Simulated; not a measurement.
# Simulated STM of Hf2NOS MXene, 3 layers, AB, part 2 of 3

Aim: Tersoff-Hamann images and vacuum spectra of Hf2NOS MXene, 3 layers, AB.

Plane-wave DFT, PBE-D3(BJ), built-in PAW (the session's first sound run).

So far. Step 2 (Relaxation): The lattice constant a goes from 3.217 to 3.290 Å.

### Step 3. Band densities for the images

This step: plane-wave DFT, PBE-D3(BJ), built-in PAW; Tersoff-Hamann images.

In the Tersoff-Hamann model the current follows the density of the states between the Fermi level and the bias, at the tip's place. That density is a faint tail, so the mesh is dense, empty bands are added and converged tightly, and narrow windows give the spectrum.

The cell differs from the one that the last finished run ended in (c 76.610 → 38.355 Å).

Input file input.yaml:

```yaml
crystal:
  lattice:
    - [3.2903668793, 0.0, 0.0]
    - [-1.6451834396, 2.8495413052, 0.0]
    - [0.0, 0.0, 38.3545035571]
  atoms:
    - { symbol: S, position: [0.3333333333, 0.6666666667, 0.2216167389] }
    - { symbol: Hf, position: [0.6666666667, 0.3333333333, 0.263018965] }
    - { symbol: "N", position: [0.0, 0.0, 0.2981796164] }
    - { symbol: Hf, position: [0.3333333333, 0.6666666667, 0.3316710209] }
    - { symbol: O, position: [0.6666666667, 0.3333333333, 0.3558829347] }
    - { symbol: S, position: [0.6666666667, 0.3333333333, 0.4389426069] }
    - { symbol: Hf, position: [0.0, 0.0, 0.4803543474] }
    - { symbol: "N", position: [0.3333333333, 0.6666666667, 0.515415824] }
    - { symbol: Hf, position: [0.6666666667, 0.3333333333, 0.5490019087] }
    - { symbol: O, position: [0.0, 0.0, 0.5728471045] }
    - { symbol: S, position: [0.3333333333, 0.6666666667, 0.6437634802] }
    - { symbol: Hf, position: [0.6666666667, 0.3333333333, 0.6852227457] }
    - { symbol: "N", position: [0.0, 0.0, 0.7202249314] }
    - { symbol: Hf, position: [0.3333333333, 0.6666666667, 0.7535564475] }
    - { symbol: O, position: [0.6666666667, 0.3333333333, 0.7783832611] }
kpoints:
  mp_grid: { grid: [24, 24, 1] }
hamiltonian:
  xc: pbe
  dispersion: d3bj
scf:
  occupations: { method: fermi_dirac, width: 0.05 }
  convergence: { dr2_threshold: 1.0e-09 }
  n_extra_bands: 24
efield:
  axis: 3
  dipole_correction: true
  ramp_position: 0.97
  ramp_width: 0.06
output:
  band_densities:
    - { e_range: [-1.2, 0] }
    - { e_range: [-2.0, 0] }
    - { e_range: [-2.8, 0] }
    - { e_range: [0, 1.2] }
    - { e_range: [0, 2.0] }
    - { e_range: [0, 2.8] }
    - { e_range: [-3.0, -2.8] }
    - { e_range: [-2.8, -2.6] }
    - { e_range: [-2.6, -2.4] }
    - { e_range: [-2.4, -2.2] }
    - { e_range: [-2.2, -2.0] }
    - { e_range: [-2.0, -1.8] }
    - { e_range: [-1.8, -1.6] }
    - { e_range: [-1.6, -1.4] }
    - { e_range: [-1.4, -1.2] }
    - { e_range: [-1.2, -1.0] }
    - { e_range: [-1.0, -0.8] }
    - { e_range: [-0.8, -0.6] }
    - { e_range: [-0.6, -0.4] }
    - { e_range: [-0.4, -0.2] }
    - { e_range: [-0.2, 0.0] }
    - { e_range: [0.0, 0.2] }
    - { e_range: [0.2, 0.4] }
    - { e_range: [0.4, 0.6] }
    - { e_range: [0.6, 0.8] }
    - { e_range: [0.8, 1.0] }
    - { e_range: [1.0, 1.2] }
    - { e_range: [1.2, 1.4] }
    - { e_range: [1.4, 1.6] }
    - { e_range: [1.6, 1.8] }
    - { e_range: [1.8, 2.0] }
    - { e_range: [2.0, 2.2] }
    - { e_range: [2.2, 2.4] }
    - { e_range: [2.4, 2.6] }
    - { e_range: [2.6, 2.8] }
    - { e_range: [2.8, 3.0] }
  band_residual_tolerance: 0.0001
  dos: { projected: true, e_range: [-5, 4] }
  write_potential: true
  write_density: true
  volumetric_format: npy
```

The run is started by

```console
$ dft run input.yaml --threads 4 --pin off --max-ram 12288MiB --backend cpu --events-out ev --progress --plain --runs-dir out
```

Numbers of over 12 decimals in the logs are rounded to 6 here.

The program printed:

```text
[...]
Crystal: 15 atoms, lattice volume = 359.613 Å³
Basis set: ecut = 420 eV, 7137 PW (Γ)
Bands: 128, of which v1, the nominal top of the filled ones, is band 104 counted from 1 (103 counted from 0)
Symmetry: 6 space group operations
[...]
k-points: 61 of 576 (time reversal used)
[...]
SCF iter   1: F=—  HF=-99916.415672 eV  |F-HF|=—  |Δ(HF+E_count)|=         —  Δρ=1.19e-2  dr2=6.82e1  ethr=1.77e-3  p=0.158 e·Å  D=7.94e-2 V/Å  ΔV_dip=-3.05 eV  dr2_dipole=6.84e1  V_vac-E_F(+/−)=3.78/6.83 eV  ⟨swp⟩=7.2  Hψ=30928  notcnv=0  defer=673
efield: sawtooth ramp at fractional position 0.9700 (set: `efield.ramp_position`, or a place that a band, a saddle search or an elastic batch's reference lends), width 0.0600; the density the first Hamiltonian is built on has a dipole p = 0.158 e·Å; the dipole correction subtracts the counter field D = 7.94e-2 V/Å, which shifts the + side's vacuum level by -3.05 eV against the − side's; the planar-averaged density in the ramp window peaks in size at 5.3e-5 e/Å³
[...]
SCF iter   2: F=—  HF=-99915.632544 eV  |F-HF|=—  |Δ(HF+E_count)|=   7.83e-1  Δρ=5.61e-3  dr2=1.41e0  ethr=1.77e-3  p=0.059 e·Å  D=2.95e-2 V/Å  ΔV_dip=-1.13 eV  dr2_dipole=1.31e-1  V_vac-E_F(+/−)=4.40/5.53 eV  ⟨swp⟩=2.0  Hψ=9577  notcnv=0  defer=880
[...]
SCF iter  11: F=-99915.568626 eV  HF=-99915.568626 eV  |F-HF|=2.62e-10  |Δ(HF+E_count)|=   2.74e-9  Δρ=2.42e-7  dr2=1.63e-10  ethr=1.00e-12  p=0.051 e·Å  D=2.56e-2 V/Å  ΔV_dip=-0.98 eV  dr2_dipole=5.12e-12  V_vac-E_F(+/−)=4.43/5.41 eV  ⟨swp⟩=19.5  Hψ=43604  notcnv=0
SCF 1 converged in 11 iterations: F = -99915.568626 eV  dr2 = 1.63e-10
[...]
NSCF: frozen V_eff on 14 k-points
efield: sawtooth ramp at fractional position 0.9700 (kept from the solve that this one continues, or follows in the run), width 0.0600; the density the first Hamiltonian is built on has a dipole p = 0.051 e·Å; the dipole correction subtracts the counter field D = 2.56e-2 V/Å, which shifts the + side's vacuum level by -0.98 eV against the − side's; the planar-averaged density in the ramp window peaks in size at 1.6e-6 e/Å³
[...]
SCF converged after 11 iterations
Free energy (F): -99915.568626 eV
[...]
Internal energy: -99915.537592 eV  (E = F + TS)
E sigma→0 (E₀):  -99915.553109 eV
Entropy (-TS):   -0.031034 eV (-2.069 meV/atom)
Fermi energy:    7.914036 eV
Dipole field:    D = 0.025553 V/Å  (p = 0.050782 e·Å, saw-weighted, corrected)
Work function:   Φ+ = 4.4307 eV   Φ− = 5.4108 eV
Levels:          The Fermi level and band energies are counted from a zero that moves with the ramp; work functions are not
[...]
--- Band table (eV; the first three rows and the last of 61) ---
  k-point 0: bands = [... 100 lower, 6.8148, 6.8148, 8.5770, 8.5798, 8.5980, 8.6003, 8.6003, 8.6287, ... 20 higher]
  k-point 1: bands = [... 100 lower, 6.7186, 6.7669, 8.4989, 8.5171, 8.5230, 8.6750, 8.7044, 8.7085, ... 20 higher]
  k-point 2: bands = [... 100 lower, 6.6019, 6.6509, 8.3409, 8.3636, 8.3759, 8.8675, 8.8961, 8.8988, ... 20 higher]
  k-point 60: bands = [... 100 lower, 4.8774, 4.8795, 9.1320, 9.1677, 9.1773, 9.4083, 9.4181, 9.4355, ... 20 higher]
--- Band densities, each state counted as filled ---
  window                                       electrons  max residual (eV)  cut levels
  e_range: [-1.2, 0]                            3.031250             3.9e-6           0
  e_range: [-2, 0]                              5.708333             3.9e-6           0
  e_range: [-2.8, 0]                           10.368056             3.9e-6           0
  e_range: [0, 1.2]                             4.864583             3.8e-5           0
  e_range: [0, 2]                               9.631944             3.8e-5           0
  e_range: [0, 2.8]                            18.031250             3.8e-5           0
  e_range: [-3, -2.8]                           1.951389             1.8e-6           0
  e_range: [-2.8, -2.6]                         1.510417             2.1e-6           0
  e_range: [-2.6, -2.4]                         1.065972             2.5e-6           0
  e_range: [-2.4, -2.2]                         0.958333             2.5e-6           0
  e_range: [-2.2, -2]                           1.125000             2.5e-6           0
  e_range: [-2, -1.8]                           1.239583             2.5e-6           0
  e_range: [-1.8, -1.6]                         0.729167             2.5e-6           0
  e_range: [-1.6, -1.4]                         0.437500             2.4e-6           0
  e_range: [-1.4, -1.2]                         0.270833             2.5e-6           0
  e_range: [-1.2, -1]                           0.187500             1.5e-6           0
  e_range: [-1, -0.8]                           0.447917             1.6e-6           0
  e_range: [-0.8, -0.6]                         0.541667             2.3e-6           0
  e_range: [-0.6, -0.4]                         0.541667             2.2e-6           0
  e_range: [-0.4, -0.2]                         0.687500             2.3e-6           0
  e_range: [-0.2, 0]                            0.625000             3.9e-6           0
  e_range: [0, 0.2]                             0.812500             3.7e-5           0
  e_range: [0.2, 0.4]                           0.875000             3.3e-5           0
  e_range: [0.4, 0.6]                           0.687500             3.8e-5           0
  e_range: [0.6, 0.8]                           0.864583             3.3e-5           0
  e_range: [0.8, 1]                             0.750000             3.2e-5           0
  e_range: [1, 1.2]                             0.875000             2.2e-5           0
  e_range: [1.2, 1.4]                           0.916667             3.0e-5           0
  e_range: [1.4, 1.6]                           0.812500             3.5e-5           0
  e_range: [1.6, 1.8]                           1.159722             3.5e-5           0
  e_range: [1.8, 2]                             1.878472             3.4e-5           0
  e_range: [2, 2.2]                             1.281250             3.2e-5           0
  e_range: [2.2, 2.4]                           2.493056             3.5e-5           0
  e_range: [2.4, 2.6]                           2.208333             3.5e-5           0
  e_range: [2.6, 2.8]                           2.416667             3.2e-5           0
  e_range: [2.8, 3]                             2.010417             2.6e-5           0
```

Elapsed: 2.5 min, on 4 threads of Intel Xeon Platinum 8259CL at 2.50GHz (Skylake/Cascade Lake), shared host; peak memory 3.2 GiB.

Reading the cycles: dr2 is the Hartree energy of the density residual (eV), the measure of convergence; HF is the Harris–Foulkes estimate of the energy, which meets the free energy F at convergence.

This step gave:

```
energy at zero smearing        : -99915.5531 eV
work function, upper face      : 4.431 eV
work function, lower face      : 5.411 eV
dipole along the normal        : 0.05078 e·Å
decay constant at -1.2 V       : 1.324 Å⁻¹
decay constant at -2 V         : 1.314 Å⁻¹
decay constant at -2.8 V       : 1.326 Å⁻¹
decay constant at +1.2 V       : 1.157 Å⁻¹
decay constant at +2 V         : 0.9151 Å⁻¹
decay constant at +2.8 V       : 0.7709 Å⁻¹
step between the vacuum levels : -0.9801 eV
```

Tip height over the top atom over a1 and a2. Constant current at the density 2.859e-06 e/Å^3, sample bias +1.2 V.

Values in Å, 12 rows by 16 columns, each cell a mean:
```
3.40 3.41 3.44 3.46 3.49 3.51 3.52 3.53 3.53 3.52 3.50 3.48 3.45 3.43 3.41 3.40
3.43 3.44 3.47 3.49 3.51 3.52 3.53 3.53 3.53 3.52 3.50 3.48 3.45 3.43 3.42 3.42
3.46 3.48 3.50 3.51 3.53 3.54 3.54 3.54 3.53 3.52 3.50 3.48 3.46 3.45 3.45 3.45
3.49 3.51 3.52 3.53 3.54 3.54 3.54 3.54 3.53 3.52 3.50 3.49 3.48 3.48 3.48 3.48
3.52 3.52 3.53 3.54 3.54 3.54 3.54 3.54 3.53 3.52 3.51 3.51 3.50 3.50 3.50 3.51
3.53 3.53 3.53 3.53 3.53 3.53 3.53 3.53 3.53 3.53 3.52 3.52 3.52 3.52 3.52 3.52
3.52 3.52 3.52 3.52 3.52 3.52 3.52 3.52 3.53 3.53 3.53 3.53 3.53 3.53 3.53 3.53
3.50 3.50 3.49 3.49 3.50 3.50 3.51 3.52 3.53 3.53 3.54 3.54 3.54 3.53 3.52 3.51
3.47 3.47 3.46 3.47 3.48 3.49 3.50 3.52 3.53 3.53 3.54 3.54 3.53 3.52 3.50 3.49
3.44 3.43 3.43 3.44 3.46 3.48 3.50 3.52 3.53 3.53 3.53 3.52 3.51 3.49 3.47 3.45
3.41 3.41 3.42 3.43 3.46 3.48 3.50 3.52 3.53 3.53 3.52 3.51 3.49 3.47 3.44 3.42
3.39 3.40 3.42 3.44 3.47 3.49 3.51 3.52 3.53 3.52 3.51 3.49 3.47 3.44 3.42 3.40
```
Columns: a1 from 0 to 0.958; rows upwards: a2 from 0 to 0.958.

Tip height over the top atom over a1 and a2. Constant current at the density 1.742e-04 e/Å^3, sample bias +2.8 V.

Values in Å, 12 rows by 16 columns, each cell a mean:
```
3.48 3.49 3.49 3.50 3.51 3.51 3.52 3.52 3.52 3.52 3.51 3.51 3.50 3.49 3.49 3.48
3.49 3.50 3.51 3.52 3.53 3.53 3.54 3.54 3.53 3.53 3.52 3.51 3.50 3.49 3.48 3.48
3.50 3.51 3.52 3.53 3.54 3.55 3.55 3.55 3.54 3.53 3.52 3.51 3.49 3.49 3.48 3.49
3.50 3.52 3.53 3.54 3.55 3.55 3.55 3.55 3.54 3.53 3.51 3.50 3.49 3.48 3.48 3.49
3.51 3.52 3.54 3.55 3.55 3.55 3.55 3.54 3.53 3.51 3.50 3.48 3.47 3.47 3.48 3.49
3.51 3.52 3.54 3.54 3.55 3.54 3.53 3.52 3.51 3.49 3.48 3.47 3.46 3.47 3.48 3.49
3.51 3.52 3.53 3.53 3.53 3.53 3.52 3.50 3.49 3.47 3.46 3.45 3.45 3.46 3.48 3.49
3.50 3.51 3.52 3.52 3.52 3.51 3.49 3.48 3.47 3.46 3.45 3.45 3.45 3.46 3.48 3.49
3.50 3.50 3.50 3.50 3.50 3.49 3.48 3.47 3.46 3.45 3.45 3.45 3.46 3.47 3.48 3.49
3.49 3.49 3.49 3.49 3.49 3.48 3.47 3.47 3.46 3.46 3.46 3.46 3.47 3.47 3.48 3.49
3.49 3.49 3.48 3.48 3.48 3.48 3.48 3.48 3.48 3.48 3.48 3.48 3.48 3.48 3.48 3.48
3.48 3.48 3.49 3.49 3.49 3.50 3.50 3.50 3.50 3.50 3.50 3.50 3.49 3.49 3.49 3.48
```
Columns: a1 from 0 to 0.958; rows upwards: a2 from 0 to 0.958.

Tip height over the top atom over a1 and a2. Constant current at the density 1.917e-05 e/Å^3, sample bias +2 V.

Values in Å, 12 rows by 16 columns, each cell a mean:
```
3.43 3.44 3.46 3.48 3.50 3.52 3.53 3.53 3.53 3.53 3.51 3.50 3.47 3.45 3.44 3.43
3.45 3.47 3.49 3.51 3.53 3.54 3.55 3.55 3.55 3.54 3.52 3.50 3.47 3.46 3.44 3.44
3.48 3.49 3.52 3.54 3.55 3.56 3.57 3.56 3.55 3.54 3.52 3.50 3.47 3.46 3.45 3.46
3.50 3.52 3.54 3.55 3.57 3.57 3.57 3.56 3.55 3.53 3.51 3.49 3.47 3.47 3.47 3.48
3.52 3.53 3.55 3.56 3.57 3.57 3.56 3.56 3.54 3.52 3.50 3.49 3.48 3.48 3.48 3.50
3.52 3.54 3.55 3.56 3.56 3.56 3.55 3.54 3.52 3.51 3.49 3.48 3.48 3.48 3.49 3.51
3.52 3.53 3.54 3.54 3.54 3.53 3.53 3.52 3.50 3.49 3.48 3.48 3.48 3.49 3.50 3.51
3.51 3.51 3.51 3.51 3.51 3.51 3.50 3.49 3.49 3.48 3.48 3.48 3.48 3.48 3.49 3.50
3.48 3.48 3.48 3.48 3.48 3.48 3.48 3.48 3.48 3.48 3.48 3.48 3.48 3.48 3.48 3.48
3.46 3.46 3.46 3.46 3.46 3.47 3.47 3.48 3.48 3.49 3.48 3.48 3.48 3.47 3.47 3.46
3.44 3.44 3.44 3.45 3.46 3.47 3.48 3.49 3.50 3.50 3.49 3.49 3.48 3.46 3.45 3.44
3.43 3.43 3.44 3.46 3.48 3.49 3.50 3.51 3.52 3.51 3.50 3.49 3.47 3.46 3.44 3.43
```
Columns: a1 from 0 to 0.958; rows upwards: a2 from 0 to 0.958.

Tip height over the top atom over a1 and a2. Constant current at the density 1.778e-06 e/Å^3, sample bias -1.2 V.

Values in Å, 12 rows by 16 columns, each cell a mean:
```
3.48 3.48 3.48 3.48 3.47 3.47 3.47 3.47 3.47 3.47 3.48 3.48 3.48 3.48 3.48 3.48
3.48 3.48 3.47 3.46 3.45 3.44 3.44 3.44 3.44 3.45 3.45 3.46 3.47 3.48 3.49 3.49
3.49 3.47 3.45 3.44 3.42 3.41 3.41 3.41 3.42 3.44 3.46 3.47 3.49 3.50 3.50 3.50
3.49 3.47 3.44 3.42 3.41 3.40 3.40 3.41 3.43 3.45 3.48 3.50 3.51 3.52 3.52 3.51
3.50 3.47 3.44 3.42 3.40 3.40 3.41 3.43 3.46 3.49 3.52 3.53 3.54 3.55 3.54 3.52
3.50 3.47 3.44 3.42 3.41 3.42 3.44 3.47 3.50 3.53 3.55 3.56 3.57 3.56 3.55 3.53
3.50 3.47 3.45 3.44 3.44 3.45 3.48 3.51 3.54 3.56 3.58 3.58 3.58 3.57 3.55 3.53
3.49 3.47 3.46 3.45 3.47 3.49 3.51 3.54 3.56 3.58 3.59 3.59 3.58 3.57 3.55 3.52
3.49 3.48 3.47 3.47 3.49 3.51 3.54 3.56 3.58 3.59 3.59 3.59 3.57 3.56 3.53 3.51
3.49 3.48 3.48 3.49 3.51 3.52 3.54 3.56 3.57 3.58 3.57 3.57 3.55 3.54 3.52 3.50
3.48 3.48 3.49 3.49 3.51 3.52 3.53 3.54 3.55 3.55 3.55 3.54 3.52 3.51 3.50 3.49
3.48 3.48 3.49 3.49 3.50 3.50 3.51 3.51 3.51 3.51 3.51 3.50 3.50 3.49 3.49 3.48
```
Columns: a1 from 0 to 0.958; rows upwards: a2 from 0 to 0.958.

Density over a1 and a2. Constant height 3.5 Å over the top atom, sample bias -1.2 V.

Ten even steps from '0' (1.36 × 1e-6 e/Å³) to '9' (2.34 × 1e-6 e/Å³):
```
333333333333333333333333
333332222222222222333333
333322222111122222333333
333222111111111222333333
332221100000011222334444
332211000000011223344444
432210000000012234445544
432210000000122344555554
432110000001123455666655
432110000011234566777665
432110000112345677777765
432110001123456778887765
432211112234567889988765
432211122345678999998765
432222223456789999998765
432222234567789999987765
432222344567899999987654
333333345677899999877654
333333445677889988776544
333334455677788877765544
333334455667777776655443
333334445566666665544433
333334444555555554444333
333333344444444444333333
```
Columns: a1 from 0 to 0.958; rows upwards: a2 from 0 to 0.958.

The local density of states 4 A over the top atom by energy, zero at the Fermi level; values in e/(Å³ eV):

| energy (eV) | mean over the cell | over O (atom 15) | over Hf (atom 14) |
| --- | --- | --- | --- |
| -2.90 | 2.1e-7 | 2.9e-7 | 1.5e-7 |
| -2.70 | 2.3e-7 | 2.7e-7 | 2.0e-7 |
| -2.50 | 1.6e-7 | 1.8e-7 | 1.4e-7 |
| -2.30 | 8.2e-8 | 9.8e-8 | 7.3e-8 |
| -2.10 | 1.5e-7 | 1.7e-7 | 1.4e-7 |
| -1.90 | 1.4e-7 | 1.5e-7 | 1.3e-7 |
| -1.70 | 2.0e-7 | 2.1e-7 | 2.0e-7 |
| -1.50 | 9.3e-8 | 9.5e-8 | 9.3e-8 |
| -1.30 | 2.8e-8 | 2.8e-8 | 2.8e-8 |
| -1.10 | 7.0e-8 | 1.2e-7 | 1.4e-8 |
| -0.90 | 2.5e-7 | 3.4e-7 | 1.5e-7 |
| -0.70 | 3.6e-7 | 4.6e-7 | 2.5e-7 |
| -0.50 | 4.0e-7 | 4.7e-7 | 3.3e-7 |
| -0.30 | 6.0e-7 | 6.8e-7 | 5.2e-7 |
| -0.10 | 6.8e-7 | 7.4e-7 | 6.4e-7 |
| 0.10 | 6.7e-7 | 7.2e-7 | 6.6e-7 |
| 0.30 | 7.9e-7 | 8.0e-7 | 8.7e-7 |
| 0.50 | 2.3e-7 | 2.0e-7 | 3.0e-7 |
| 0.70 | 7.7e-7 | 8.2e-7 | 8.4e-7 |
| 0.90 | 1.0e-6 | 1.1e-6 | 1.1e-6 |
| 1.10 | 9.4e-7 | 1.0e-6 | 1.0e-6 |
| 1.30 | 1.4e-6 | 1.6e-6 | 1.5e-6 |
| 1.50 | 1.8e-6 | 1.9e-6 | 2.0e-6 |
| 1.70 | 7.0e-6 | 6.7e-6 | 7.9e-6 |
| 1.90 | 2.3e-5 | 2.2e-5 | 2.5e-5 |
| 2.10 | 3.1e-5 | 3.0e-5 | 3.3e-5 |
| 2.30 | 1.4e-5 | 1.2e-5 | 1.7e-5 |
| 2.50 | 1.9e-4 | 1.8e-4 | 1.9e-4 |
| 2.70 | 1.3e-4 | 1.3e-4 | 1.4e-4 |
| 2.90 | 9.7e-5 | 9.1e-5 | 1.0e-4 |

States from 0 to 1.2 eV. Planar mean of the window's density against height over the top atom:

| height over the top atom (Å) | planar mean of the window's density (e/Å³) |
| --- | --- |
| 1.50 | 4.2e-4 |
| 1.75 | 2.1e-4 |
| 2.00 | 1.1e-4 |
| 2.25 | 5.9e-5 |
| 2.50 | 3.2e-5 |
| 2.75 | 1.7e-5 |
| 3.00 | 9.4e-6 |
| 3.25 | 5.2e-6 |
| 3.50 | 2.9e-6 |
| 3.75 | 1.6e-6 |
| 4.00 | 8.9e-7 |
| 4.25 | 5.0e-7 |
| 4.50 | 2.8e-7 |
| 4.75 | 1.6e-7 |
| 5.00 | 9.2e-8 |
| 5.25 | 5.3e-8 |
| 5.50 | 3.0e-8 |
| 5.75 | 1.8e-8 |
| 6.00 | 1.0e-8 |
| 6.25 | 5.9e-9 |
| 6.50 | 3.4e-9 |
| 6.75 | 2.0e-9 |
| 7.00 | 1.2e-9 |

Projected DOS per atom over height of the atomic layer and energy from the Fermi level. Layers: S Hf N Hf O S Hf N Hf O S Hf N Hf O from below.

Ten even steps from '0' (0.01 states/eV) to '9' (2.29 states/eV), each cell a mean:
```
030300302003030
031700317003180
041800418004180
051900518005180
031500315003150
020400204002040
020200202002020
020200202002020
010100101001010
020100201002010
010100101001010
010000100001000
000000000000000
200002000020000
610005100051000
510005100051000
811017110061100
510006110071100
200003100031000
424043230442405
437185371733719
323163231531215
```
Columns: height of the atomic layer (Å) from 8.5 to 29.9 (not evenly spaced); rows upwards: energy from the Fermi level (eV) from -4.97 to 3.92.

Band density in the ca plane at fractional y = 0.333, with atoms of Hf and O and S within 0.2 Å of it.

Values in units of 1e-2 Å⁻³, 5 rows by 16 columns, each cell a mean:
```
2.2 2.1 1.9 0.9 0.2 0.4 2.0 3.4 3.0 1.8 0.9 1.6 0.2 0.0 0.0 0.0
2.5 3.2 2.1 1.8 0.1 0.4 3.8 3.4 5.1 2.0 4.4 8.9 0.5 0.0 0.0 0.0
2.2 2.1 1.9 0.9 0.2 0.4 2.1 3.5 3.1 1.8 1.0 1.7 0.2 0.0 0.0 0.0
1.2 1.3 0.7 0.2 0.3 0.8 1.1 1.7 1.4 1.0 1.5 0.3 0.0 0.0 0.0 0.0
1.1 1.2 0.7 0.2 0.3 0.8 1.0 1.6 1.4 1.0 1.5 0.3 0.0 0.0 0.0 0.0
```
Columns run along c (16.0 Å, from fractional 0.49 to 0.91 of the cell), rows up along a (3.3 Å). Atoms in or near the plane, at fractional coordinates: Hf at (0.55, 0.67), Hf at (0.69, 0.67), O at (0.78, 0.67).

Band density in the ca plane at fractional y = 0.333, with atoms of Hf and O and S within 0.2 Å of it.

Ten steps, logarithmic in the rise over the least value, from '0' (0.00 Å⁻³) to '9' (0.15 Å⁻³), each cell a mean:
```
00000000000013467777777655542333321357899866
00000000000001346777788766533677532468999865
00000000000000235677788876425999742468857643
00000000000001245777788776524888732468988754
00000000000012456777787665532455422357999865
00000000000123578887766555544332211246788776
00000000000124688887655555445532100123566677
00000000000124689987655554445542100112456677
00000000000124678887665555544432111234677777
```
Columns run along c (16.0 Å, from fractional 0.07 to 0.49 of the cell), rows up along a (3.3 Å). Atoms in or near the plane, at fractional coordinates: Hf at (0.26, 0.67), O at (0.36, 0.67), S at (0.44, 0.67).

Band density in the ca plane at fractional y = 0.333, with atoms of Hf and O and S within 0.2 Å of it.

Values in Å⁻³, 5 rows by 16 columns, each cell a mean:
```
0.04 0.25 0.17 0.04 0.03 0.03 0.02 0.01 0.01 0.06 0.08 0.07 0.03 0.01 0.02 0.02
0.08 0.19 0.12 0.03 0.03 0.03 0.03 0.01 0.00 0.03 0.08 0.10 0.05 0.01 0.13 0.07
0.05 0.26 0.17 0.04 0.03 0.03 0.02 0.01 0.01 0.06 0.08 0.08 0.03 0.01 0.03 0.02
0.01 0.06 0.08 0.04 0.02 0.02 0.01 0.00 0.02 0.13 0.09 0.03 0.02 0.02 0.01 0.00
0.01 0.06 0.08 0.04 0.02 0.02 0.01 0.00 0.02 0.13 0.09 0.03 0.02 0.02 0.01 0.00
```
Columns run along c (16.0 Å, from fractional 0.40 to 0.82 of the cell), rows up along a (3.3 Å). Atoms in or near the plane, at fractional coordinates: S at (0.44, 0.67), Hf at (0.55, 0.67), Hf at (0.69, 0.67), O at (0.78, 0.67).

By hand: a state at energy E under a flat barrier decays with κ = 0.512 √(barrier in eV) Å⁻¹. For the window at +1.2 V the mean barrier is 4.43 − (+0.60) = 3.83 eV, so κ = 1.00 Å⁻¹ for states at the zone centre; the fit gives 1.16 Å⁻¹. It is larger, as for states with momentum along the surface, which decay faster.

Over the biases and setpoints the corrugation runs from 0.11 to 0.20 Å.

(Part 2 of 3 ends here.)

[Logs are printed without paths, hosts, clocks, repeated set-up lines and the standing remarks that a program may print on its own settings, such as how far it seeks lower states.]

[Hosts, paths, dates, database ids (printed as entryN), source tags and the programs' standing remarks are cut or masked in the printed files.]
